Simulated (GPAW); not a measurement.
# Near-edge structure at the Si K edge of CuSi2P3 (P3m1)

Wanted: the Si K-edge spectrum of CuSi2P3 (P3m1), site by site, with its photon-energy scale.

Main program and level: GPAW 26.7.0; X-ray absorption from dipole matrix elements to empty bands, plane-wave PAW LDA.

## 1. The starting structure

The structure is trigonal, space group P3m1 (No. 156). Conventional cell: a = 3.732 Å, b = 3.732 Å, c = 9.086 Å, α = 90.00°, β = 90.00°, γ = 120.00°. Nearest to Cu lie 4 P at 2.24 to 2.31 Å. P has 1 Si at 2.16 Å and 3 Cu at 2.24 Å nearest. P has 4 Si at 2.28 to 2.33 Å nearest. Nearest to P lie 3 Si at 2.31 Å and 1 Cu at 2.31 Å. Si has 4 P at 2.16 to 2.33 Å nearest. Nearest to Si lie 4 P at 2.28 to 2.31 Å. Farther neighbours are not listed.

As a file:

```xyz
6
Lattice="3.7320 0.0000 0.0000 -1.8660 3.2320 0.0000 0.0000 0.0000 9.0856" Properties=species:S:1:pos:R:3 pbc="T T T"
Cu    0.0000    2.1547    6.6960
P     0.0000    0.0000    6.0917
P     1.8660    1.0773    3.0408
P     0.0000    2.1547    9.0105
Si    0.0000    0.0000    3.9322
Si    1.8660    1.0773    0.7569
```

## 2. The field without a hole

A plain self-consistent run shows whether there is a gap, which decides the set-up of the core-hole run.

Input file scf.py:

```python
import numpy as np
from ase import Atoms
from ase.parallel import parprint, paropen
from gpaw import GPAW, PW, FermiDirac, Mixer, MixerDif, setup_paths
from gpaw.test import gen
setup_paths.insert(0, '.')
gen('Si', name='nch1s', xcname='LDA', corehole=(1, 0, 0), write_xml=True)
from gpaw.mpi import world
world.barrier()

atoms = Atoms('CuP3Si2',
    cell=[[3.73198987, 0, 0],
     [-1.86599494, 3.23199804, 0],
     [0, 0, 9.085572]],
    scaled_positions=[[0.33333333, 0.66666667, 0.736991],
     [0, 0, 0.670485],
     [0.66666667, 0.33333333, 0.33468],
     [0.33333333, 0.66666667, 0.991734],
     [0, 0, 0.432801],
     [0.66666667, 0.33333333, 0.083308]],
    pbc=True)
atoms.calc = calc = GPAW(legacy_gpaw=True, mode=PW(430), xc='LDA', setups={4: 'nch1s'},
    kpts={'size': (8, 8, 3), 'gamma': True}, occupations=FermiDirac(0.05),
    charge=0, mixer=Mixer(0.1, 5, 50), maxiter=150,
    convergence={'density': 0.0001}, txt='scf.txt')
energy = atoms.get_potential_energy() + calc.get_reference_energy()
ef = calc.get_fermi_level()
out = dict(energy=energy, fermi=ef, forces=atoms.get_forces().tolist())
parprint(f'all-electron energy {energy:.4f} eV, Fermi level {ef:.4f} eV')
ev = np.array([[calc.get_eigenvalues(k, s) for k in range(len(calc.get_ibz_k_points()))] for s in range(calc.get_number_of_spins())])
out['homo'], out['lumo'], out['counts'] = ev[ev < ef].max(), ev[ev > ef].min(), sorted(set((ev < ef).sum((0, 2)).tolist()))
out['filled'] = (ev[:, 0] < ef).sum(1).tolist()
import json
with paropen('out.json', 'w') as f:
    json.dump(out, f)
```

Command:

```console
OMP_NUM_THREADS=1 mpirun -n 4 gpaw python scf.py
```

Numbers of over 12 decimals in the logs are rounded to 6 here.

What it wrote:

```text
Input parameters:
  convergence: {density: 0.0001}
  kpts: {gamma: True,
         size: (8, 8, 3)}
  maxiter: 150
  mixer: {backend: pulay,
          beta: 0.1,
          method: separate,
          nmaxold: 5,
          weight: 50}
  mode: {ecut: 430.0,
         name: pw}
  occupations: {fixmagmom: False,
                name: fermi-dirac,
                width: 0.05}
  setups: {4: nch1s}

Initialize ...

[... PAW data sets ...]

Reference energy: -88486.340844  # eV

Spin-paired calculation

[... convergence settings ...]
Symmetries present (total): 1
  [... symmetry matrices ...]

192 k-points: 8 x 8 x 3 Monkhorst-Pack grid + [1/16,1/16,0.000000]
98 k-points in the irreducible part of the Brillouin zone
       k-points in crystal coordinates                weights
   0:     0.00000000    0.00000000    0.00000000          1/192
   1:     0.00000000    0.00000000    0.33333333          2/192
   2:     0.00000000    0.12500000   -0.33333333          2/192
   3:     0.00000000    0.12500000    0.00000000          2/192
   4:     0.00000000    0.12500000    0.33333333          2/192
   5:     0.00000000    0.25000000   -0.33333333          2/192
   6:     0.00000000    0.25000000    0.00000000          2/192
   7:     0.00000000    0.25000000    0.33333333          2/192
   8:     0.00000000    0.37500000   -0.33333333          2/192
   9:     0.00000000    0.37500000    0.00000000          2/192
          ...
  97:     0.50000000    0.50000000    0.33333333          2/192

Wave functions: Plane wave expansion
  Cutoff energy: 430.000 eV
  Number of coefficients (min, max): 2202, 2239
  Pulay-stress correction: 0.000000 eV/Ang^3 (de/decut=0.000000)
  Using FFTW library
  Wavefunction extrapolation:
    Improved wavefunction reuse through dual PAW basis

Occupation numbers: Fermi-Dirac:
  width: 0.0500  # eV

Eigensolver
   Davidson(niter=2)

Densities:
  Coarse grid: 18*18*45 grid
  Fine grid: 36*36*90 grid
  Total Charge: 0.000000

Density mixing:
  Method: separate
  Backend: pulay
  Linear mixing parameter: 0.1
  old densities: 5
  Width of damping distribution: 1.1
  Damping of long wavelength oscillations: 50

[... Hamiltonian set-up ...]
Number of atoms: 6
Number of atomic orbitals: 29
Number of bands in calculation: 25
Number of valence electrons: 34
Bands to converge: occupied

... initialized

Initializing position-dependent things.

Density initialized from atomic densities
Creating initial wave functions:
  25 bands from LCAO basis set

        P

        Cu

       P

       Si
            P

            Si

Atomic positions and initial magnetic moments

Positions:
   0 Cu    -0.000000    2.154665    6.695985    ( 0.0000,  0.0000,  0.0000)
   1 P      0.000000    0.000000    6.091740    ( 0.0000,  0.0000,  0.0000)
   2 P      1.865995    1.077333    3.040759    ( 0.0000,  0.0000,  0.0000)
   3 P     -0.000000    2.154665    9.010471    ( 0.0000,  0.0000,  0.0000)
   4 Si     0.000000    0.000000    3.932245    ( 0.0000,  0.0000,  0.0000)
   5 Si     1.865995    1.077333    0.756901    ( 0.0000,  0.0000,  0.0000)

Unit cell:
           periodic     x           y           z      points  spacing
  1. axis:    yes    3.731990    0.000000    0.000000    18     0.1796
  2. axis:    yes   -1.865995    3.231998    0.000000    18     0.1796
  3. axis:    yes    0.000000    0.000000    9.085572    45     0.2019

  Lengths:   3.731990   3.731990   9.085572
  Angles:   90.000000  90.000000 120.000000

Effective grid spacing dv^(1/3) = 0.1959

iter:   1   -36.896448
iter:   2   -35.664192   -0.79  -1.01
iter:   3   -35.191610   -1.78  -1.00
iter:   4   -34.947301   -1.76  -1.09
iter:   5   -35.149830   -1.70  -1.26
iter:   6   -34.827316   -2.26  -1.36
iter:   7   -34.823540   -2.42  -1.92
iter:   8   -34.819141c  -3.07  -1.99
iter:   9   -34.807573c  -3.41  -2.10
iter:  10   -34.806345c  -4.29  -2.49
iter:  11   -34.805951c  -4.55  -2.67
iter:  12   -34.805905c  -5.51  -3.08
iter:  13   -34.805882c  -5.81  -3.30
iter:  14   -34.805883c  -6.12  -3.61
iter:  15   -34.805883c  -6.73  -3.75
iter:  16   -34.805882c  -7.46c -4.09c

Converged after 16 iterations.

Dipole moment: (0.575521, -0.332277, -1.059444) |e|*Ang

Energy contributions relative to reference atoms: (reference = -88486.340844)

Kinetic:        +15.040458
Potential:      -15.331350
External:        +0.000000
XC:             -34.534332
Entropy (-ST):   -0.020055
Local:           +0.029369
SIC:             +0.000000
--------------------------
Free energy:    -34.815909
Extrapolated:   -34.805882

Showing only first 2 kpts
 Kpt  Band  Eigenvalues  Occupancy
  0    15      6.09840    1.99919
  0    16      6.60741    0.17149
  0    17      7.15939    0.00000
  0    18      7.15939    0.00000

  1    15      6.12128    1.99872
  1    16      6.72002    0.01953
  1    17      6.99584    0.00008
  1    18      6.99584    0.00008

Fermi level: 6.48907

No gap
No difference between direct/indirect transitions

Forces in eV/Ang:
  0 Cu    0.00000   -0.00000   -0.04142
  1 P    -0.00000    0.00000    0.34386
  2 P    -0.00000    0.00000    0.02291
  3 P     0.00000    0.00000   -0.23579
  4 Si    0.00000   -0.00000   -0.08773
  5 Si   -0.00000    0.00000   -0.00122
Scalar-relativistic atomic LDA calculation for Si (Silicon, Z=14)
Core hole in 1s state (1s occupation: 2.0)
450 radial gridpoints.
|------------------------------------------------|
|------------------------------------------------|
[... the atom generator's iteration count ...]

Energy contributions:
-------------------------
Kinetic:     +289.200818
XC:           -19.595459
Potential:   -558.407745
-------------------------
Total:       -288.802385

state      eigenvalue         ekin         rmax
-----------------------------------------------
1s^2.0 :   -65.348349    92.179850        0.073
2s^2.0 :    -5.098251    13.047377        0.456
2p^6.0 :    -3.513548    12.237934        0.387
3s^2.0 :    -0.399754     1.628943        1.773
3p^2.0 :    -0.152955     1.030438        2.146
-----------------------------------------------
(units: Bohr and Hartree)

Generating PAW setup
Kinetic energy of the core from tauc = 284.492433
Cutoffs:
rc(s)=2.000
rc(p)=2.000
rc(d)=2.000
rc(vbar)=1.800
rc(comp)=2.000
rc(nct)=2.000

Kinetic energy of the core states: 283.882055
Charge: 0.0
Core electrons: 10.0
Valence electrons: 4.0
Pseudo-core charge: 0.185992
Shape function alpha=2.500
Pseudo-electron charge 4.425116
state    eigenvalue         norm
--------------------------------
3s(2) :    -0.399754     1.114161
*s    :     0.600246
3p(2) :    -0.152955     1.005401
*p    :     0.847045
*d    :     0.000000
--------------------------------

Diagonalizing with gridspacing h=0.050

state   all-electron     PAW
-------------------------------
3s:      -0.399754    -0.399911
3p:      -0.152955    -0.153089
*d:                    0.032715
*f:                    0.069217
-------------------------------
all-electron energy -88521.1467 eV, Fermi level 6.4891 eV
```

It took 33 s on 4 MPI ranks of Arm Neoverse V1, shared host; peak memory 0.23 GiB.

The mesh shows no gap, so the system is treated as a metal and the core electron is put at the Fermi level (neutral cell).

## 3. Spectrum without a core hole, Si atom 5

This cheap baseline ignores the attraction of the hole: it shows the absorber's empty states as they are in the ground state. The data set with a hole of occupation 0 only carries the core orbital.

The absorber has 1 P at 2.16 Å and 3 P at 2.33 Å (distorted tetrahedral, site symmetry 3m).

Input file xas.py:

```python
import numpy as np
from ase import Atoms
from ase.parallel import parprint, paropen
from gpaw import GPAW, PW, FermiDirac, Mixer, MixerDif, setup_paths
from gpaw.test import gen
setup_paths.insert(0, '.')
gen('Si', name='nch1s', xcname='LDA', corehole=(1, 0, 0), write_xml=True)
from gpaw.mpi import world
world.barrier()

atoms = Atoms('CuP3Si2',
    cell=[[3.73198987, 0, 0],
     [-1.86599494, 3.23199804, 0],
     [0, 0, 9.085572]],
    scaled_positions=[[0.33333333, 0.66666667, 0.736991],
     [0, 0, 0.670485],
     [0.66666667, 0.33333333, 0.33468],
     [0.33333333, 0.66666667, 0.991734],
     [0, 0, 0.432801],
     [0.66666667, 0.33333333, 0.083308]],
    pbc=True)
atoms.calc = calc = GPAW(legacy_gpaw=True, mode=PW(430), xc='LDA', setups={4: 'nch1s'},
    kpts={'size': (11, 11, 4), 'gamma': True}, occupations=FermiDirac(0.1),
    charge=0, mixer=Mixer(0.1, 5, 50), maxiter=150,
    convergence={'density': 0.0001}, txt='scf.txt')
energy = atoms.get_potential_energy() + calc.get_reference_energy()
ef = calc.get_fermi_level()
out = dict(energy=energy, fermi=ef, forces=atoms.get_forces().tolist())
parprint(f'all-electron energy {energy:.4f} eV, Fermi level {ef:.4f} eV')
ev = np.array([[calc.get_eigenvalues(k, s) for k in range(len(calc.get_ibz_k_points()))] for s in range(calc.get_number_of_spins())])
out['homo'], out['lumo'], out['counts'] = ev[ev < ef].max(), ev[ev > ef].min(), sorted(set((ev < ef).sum((0, 2)).tolist()))
out['filled'] = (ev[:, 0] < ef).sum(1).tolist()

from ase.units import Ha
from gpaw.xas import dipole_matrix_elements
nb = int(calc.get_number_of_electrons() / 2) + 68
top, nb = nb, nb + 8 + nb // 12
nscf = calc.fixed_density(kpts={'size': (6, 6, 3), 'gamma': True}, nbands=nb,
    convergence={'bands': top, 'eigenstates': 1e-5}, maxiter=60, txt='nscf.txt')
cell = atoms.cell.array
ops = [cell.T @ U.T @ np.linalg.inv(cell.T) for U in nscf.wfs.kd.symmetry.op_scc]
E = np.arange(-25, 34, 0.1)
fwhm = np.interp(E, [4, 25], [0.9, 3.5])
Y, X, zero, highest = 0, 0, 1e9, 1e9
for spin in range(nscf.get_number_of_spins()):
    wfs = nscf.wfs
    A = dipole_matrix_elements(wfs.setups[4])
    eps = np.zeros((wfs.kd.nibzkpts, nb))
    d = np.zeros((3, A.shape[1], wfs.kd.nibzkpts, nb), complex)
    for kpt in wfs.kpt_u:
        if kpt.s == spin and 4 in kpt.P_ani:
            eps[kpt.k] = kpt.eps_n * Ha
            d[:, :, kpt.k] = (kpt.weight * wfs.nspins / 2) ** 0.5 * np.inner(A, kpt.P_ani[4])
    world.sum(eps)
    world.sum(d)
    T = np.einsum('amkn,bmkn->abkn', d, d.conj()).real
    T = sum(np.einsum('ai,ijkn,bj->abkn', R, T, R) for R in ops) / len(ops)
    empty = eps > ef
    zero, highest = min(zero, eps[empty].min()), min(highest, eps[:, top - 1].min())
    lines = [(eps, T, empty)] if spin == 0 else lines + [(eps, T, empty)]
for eps, T, empty in lines:
    f = np.einsum('aakn->akn', T).reshape(3, -1)
    x = eps.ravel() - zero
    w = np.interp(x, E, fwhm) / 2.35482
    g = np.exp(-0.5 * ((E[:, None] - x) / w) ** 2) / (w * (2 * np.pi) ** 0.5)
    Y = Y + (f * empty.ravel()) @ g.T
    X = X + (f * ~empty.ravel()) @ g.T
out.update(E=E.round(2).tolist(), xas=Y.tolist(), xes=X.tolist(), zero=zero, valid=highest - zero, nk=len(eps), nb=nb)
for i in range(0, len(E), 10):
    parprint(f'{E[i]:7.2f}', *(f'{v:10.3e}' for v in Y[:, i]))
import json
with paropen('out.json', 'w') as f:
    json.dump(out, f)
```

Command:

```console
OMP_NUM_THREADS=1 mpirun -n 4 gpaw python xas.py
```

What it wrote:

```text
Input parameters:
  convergence: {density: 0.0001}
  kpts: {gamma: True,
         size: (11, 11, 4)}
  maxiter: 150
  mixer: {backend: pulay,
          beta: 0.1,
          method: separate,
          nmaxold: 5,
          weight: 50}
  mode: {ecut: 430.0,
         name: pw}
  occupations: {fixmagmom: False,
                name: fermi-dirac,
                width: 0.1}
  setups: {4: nch1s}

Initialize ...

[...]
*p    :     0.847045
*d    :     0.000000
--------------------------------

Diagonalizing with gridspacing h=0.050

state   all-electron     PAW
-------------------------------
3s:      -0.399754    -0.399911
3p:      -0.152955    -0.153089
*d:                    0.032715
*f:                    0.069217
-------------------------------
all-electron energy -88521.1228 eV, Fermi level 6.4638 eV
[...]
32.00  3.721e-06  3.721e-06  4.614e-06
  33.00  3.457e-06  3.456e-06  4.296e-06
[key lines of the parts left out:]
Converged after 16 iterations.
Dipole moment: (0.571626, -0.330028, -1.055327) |e|*Ang
Free energy:    -34.820804
Fermi level: 6.46377
```

Run time: 2.1 min. Hardware: 4 MPI ranks; peak memory 0.42 GiB.

The Si K spectrum, Si atom 5, no core hole (energy from the lowest empty level; intensity scaled to a mean of 1 over the first 20 eV; polarised curves are means over the symmetry-equivalent atoms):

```csv
E (eV),isotropic,ε ⊥ c,ε ∥ c
-2.0,0.00,0.00,0.00
-1.4,0.00,0.00,0.00
-0.8,0.01,0.01,0.01
-0.2,0.19,0.17,0.23
0.4,0.71,0.72,0.70
1.0,0.90,0.97,0.76
1.6,1.22,1.46,0.73
2.2,2.03,2.68,0.72
2.8,1.44,1.93,0.45
3.4,0.75,0.93,0.38
4.0,0.80,0.71,0.99
4.6,1.45,1.27,1.80
5.2,1.42,1.31,1.64
5.8,1.07,1.04,1.14
6.4,0.78,0.79,0.76
7.0,0.64,0.62,0.68
7.6,0.80,0.70,1.00
8.2,1.01,0.90,1.25
8.8,1.06,0.97,1.23
9.4,1.05,1.03,1.08
10.0,1.07,1.13,0.94
10.6,1.04,1.11,0.91
11.2,0.92,0.93,0.92
11.8,0.84,0.80,0.90
12.4,0.86,0.87,0.86
13.0,0.96,1.02,0.84
13.6,1.04,1.13,0.85
14.2,1.04,1.12,0.88
14.8,0.99,1.03,0.91
15.4,0.93,0.93,0.94
16.0,0.90,0.87,0.97
16.6,0.89,0.85,0.99
17.2,0.89,0.85,0.97
17.8,0.89,0.88,0.92
18.4,0.90,0.91,0.87
19.0,0.90,0.93,0.84
19.6,0.88,0.90,0.83
20.2,0.84,0.85,0.82
20.8,0.79,0.79,0.81
21.4,0.77,0.75,0.81
22.0,0.76,0.74,0.81
22.6,0.76,0.74,0.82
23.2,0.77,0.73,0.84
23.8,0.77,0.73,0.85
24.4,0.77,0.72,0.87
25.0,0.77,0.72,0.87
25.6,0.78,0.72,0.88
26.2,0.78,0.72,0.90
26.8,0.79,0.72,0.91
27.4,0.79,0.73,0.92
28.0,0.80,0.74,0.91
28.6,0.80,0.75,0.89
```

Main maxima below 24 eV (height): 2.2 eV (2.03), 4.9 eV (1.53), 10.1 eV (1.07) and 13.9 eV (1.05). A K edge sees empty p states on the absorber.

The same matrix elements for filled bands give the Si K emission of Si atom 5 (ground-state approximation; energy from the lowest empty level, largest value 1):

```csv
E (eV),emission
-24.00,0.00
-23.25,0.00
-22.50,0.00
-21.75,0.00
-21.00,0.00
-20.25,0.00
-19.50,0.00
-18.75,0.00
-18.00,0.00
-17.25,0.00
-16.50,0.00
-15.75,0.00
-15.00,0.00
-14.25,0.01
-13.50,0.04
-12.75,0.07
-12.00,0.06
-11.25,0.16
-10.50,0.05
-9.75,0.02
-9.00,0.12
-8.25,0.14
-7.50,0.08
-6.75,0.20
-6.00,0.56
-5.25,0.71
-4.50,0.99
-3.75,0.64
-3.00,0.30
-2.25,0.18
-1.50,0.20
-0.75,0.14
0.00,0.09
0.75,0.01
1.50,0.00
2.25,0.00
3.00,0.00
```

Emission maxima: -11.2 eV (0.17), -8.6 eV (0.17) and -4.4 eV (1.00).

## 4. Spectrum without a core hole, Si atom 6

This cheap baseline ignores the attraction of the hole: it shows the absorber's empty states as they are in the ground state. The data set with a hole of occupation 0 only carries the core orbital.

The absorber has 1 P at 2.28 Å and 3 P at 2.31 Å (tetrahedral, site symmetry 3m).

xas.py: that of step 3 with these lines changed.

```diff
@@ -21,3 +21,3 @@
     pbc=True)
-atoms.calc = calc = GPAW(legacy_gpaw=True, mode=PW(430), xc='LDA', setups={4: 'nch1s'},
+atoms.calc = calc = GPAW(legacy_gpaw=True, mode=PW(430), xc='LDA', setups={5: 'nch1s'},
     kpts={'size': (11, 11, 4), 'gamma': True}, occupations=FermiDirac(0.1),
@@ -46,3 +46,3 @@
     wfs = nscf.wfs
-    A = dipole_matrix_elements(wfs.setups[4])
+    A = dipole_matrix_elements(wfs.setups[5])
     eps = np.zeros((wfs.kd.nibzkpts, nb))
@@ -50,5 +50,5 @@
     for kpt in wfs.kpt_u:
-        if kpt.s == spin and 4 in kpt.P_ani:
+        if kpt.s == spin and 5 in kpt.P_ani:
             eps[kpt.k] = kpt.eps_n * Ha
-            d[:, :, kpt.k] = (kpt.weight * wfs.nspins / 2) ** 0.5 * np.inner(A, kpt.P_ani[4])
+            d[:, :, kpt.k] = (kpt.weight * wfs.nspins / 2) ** 0.5 * np.inner(A, kpt.P_ani[5])
     world.sum(eps)
```

What it wrote:

```text
Input parameters:
  convergence: {density: 0.0001}
  kpts: {gamma: True,
         size: (11, 11, 4)}
  maxiter: 150
  mixer: {backend: pulay,
          beta: 0.1,
          method: separate,
          nmaxold: 5,
          weight: 50}
  mode: {ecut: 430.0,
         name: pw}
  occupations: {fixmagmom: False,
                name: fermi-dirac,
                width: 0.1}
  setups: {5: nch1s}

Initialize ...

[...]
*p    :     0.847045
*d    :     0.000000
--------------------------------

Diagonalizing with gridspacing h=0.050

state   all-electron     PAW
-------------------------------
3s:      -0.399754    -0.399911
3p:      -0.152955    -0.153089
*d:                    0.032715
*f:                    0.069217
-------------------------------
all-electron energy -88521.1228 eV, Fermi level 6.4638 eV
[...]
32.00  3.826e-06  3.826e-06  4.425e-06
  33.00  3.647e-06  3.646e-06  3.584e-06
[key lines of the parts left out:]
Converged after 16 iterations.
Dipole moment: (0.571626, -0.330028, -1.055327) |e|*Ang
Free energy:    -34.820804
Fermi level: 6.46377
```

Wall time 2.1 min (4 MPI ranks); peak memory 0.42 GiB; 8.5 min of CPU time.

The Si K spectrum, Si atom 6, no core hole (energy from the lowest empty level; intensity scaled to a mean of 1 over the first 20 eV; polarised curves are means over the symmetry-equivalent atoms):

```csv
E (eV),isotropic,ε ⊥ c,ε ∥ c
-2.00,0.00,0.00,0.00
-1.25,0.00,0.00,0.00
-0.50,0.03,0.03,0.04
0.25,0.47,0.48,0.45
1.00,0.90,0.94,0.83
1.75,1.54,1.54,1.55
2.50,1.92,1.62,2.50
3.25,1.07,0.84,1.53
4.00,0.66,0.68,0.61
4.75,1.55,1.96,0.75
5.50,1.40,1.69,0.83
6.25,0.79,0.77,0.84
7.00,0.55,0.45,0.75
7.75,0.75,0.60,1.04
8.50,0.99,0.82,1.32
9.25,1.02,0.93,1.22
10.00,1.17,1.22,1.08
10.75,1.23,1.36,0.97
11.50,1.05,1.10,0.93
12.25,0.88,0.88,0.88
13.00,0.86,0.87,0.84
13.75,0.93,0.95,0.89
14.50,0.99,0.99,0.99
15.25,0.94,0.92,0.99
16.00,0.85,0.82,0.91
16.75,0.81,0.78,0.86
17.50,0.83,0.82,0.84
18.25,0.87,0.89,0.83
19.00,0.90,0.94,0.81
19.75,0.88,0.91,0.80
20.50,0.82,0.83,0.79
21.25,0.75,0.74,0.77
22.00,0.70,0.68,0.75
22.75,0.67,0.64,0.74
23.50,0.66,0.62,0.73
24.25,0.68,0.64,0.75
25.00,0.72,0.70,0.77
25.75,0.78,0.77,0.80
26.50,0.84,0.84,0.82
27.25,0.87,0.89,0.83
28.00,0.87,0.88,0.83
28.75,0.83,0.83,0.84
```

Main maxima below 24 eV (height): 2.3 eV (2.01), 5.0 eV (1.67), 10.5 eV (1.24), 14.5 eV (0.99) and 19.1 eV (0.90). 

The same matrix elements for filled bands give the Si K emission of Si atom 6 (ground-state approximation; energy from the lowest empty level, largest value 1):

```csv
E (eV),emission
-24.00,0.00
-23.25,0.00
-22.50,0.00
-21.75,0.00
-21.00,0.00
-20.25,0.00
-19.50,0.00
-18.75,0.00
-18.00,0.00
-17.25,0.00
-16.50,0.00
-15.75,0.00
-15.00,0.00
-14.25,0.01
-13.50,0.04
-12.75,0.10
-12.00,0.15
-11.25,0.08
-10.50,0.01
-9.75,0.02
-9.00,0.11
-8.25,0.15
-7.50,0.07
-6.75,0.20
-6.00,0.84
-5.25,0.85
-4.50,0.98
-3.75,0.68
-3.00,0.35
-2.25,0.17
-1.50,0.14
-0.75,0.15
0.00,0.10
0.75,0.00
1.50,0.00
2.25,0.00
3.00,0.00
```

Emission maxima: -12.0 eV (0.15), -8.4 eV (0.16), -5.8 eV (0.91) and -4.4 eV (1.00).

(Part 1 of 3 ends here.)

[Banner, clock and machine lines of the logs are left out without a mark of their own.]

[Logs are printed without paths, hosts, clocks, repeated set-up lines and the standing remarks that a program may print on its own settings, such as how far it seeks lower states.]

[Hosts, paths, dates, database ids (printed as entryN), source tags and the programs' standing remarks are cut or masked in the printed files.]

[Lists of maxima count a maximum above −3 eV only where it reaches 4 % of the highest in the window and stands out from its surroundings by 2 % of it (1.5 % where it reaches 55 %); shoulders and weaker maxima are passed over, and of the rest the first, up to two pre-edge ones and the few strongest are named.]
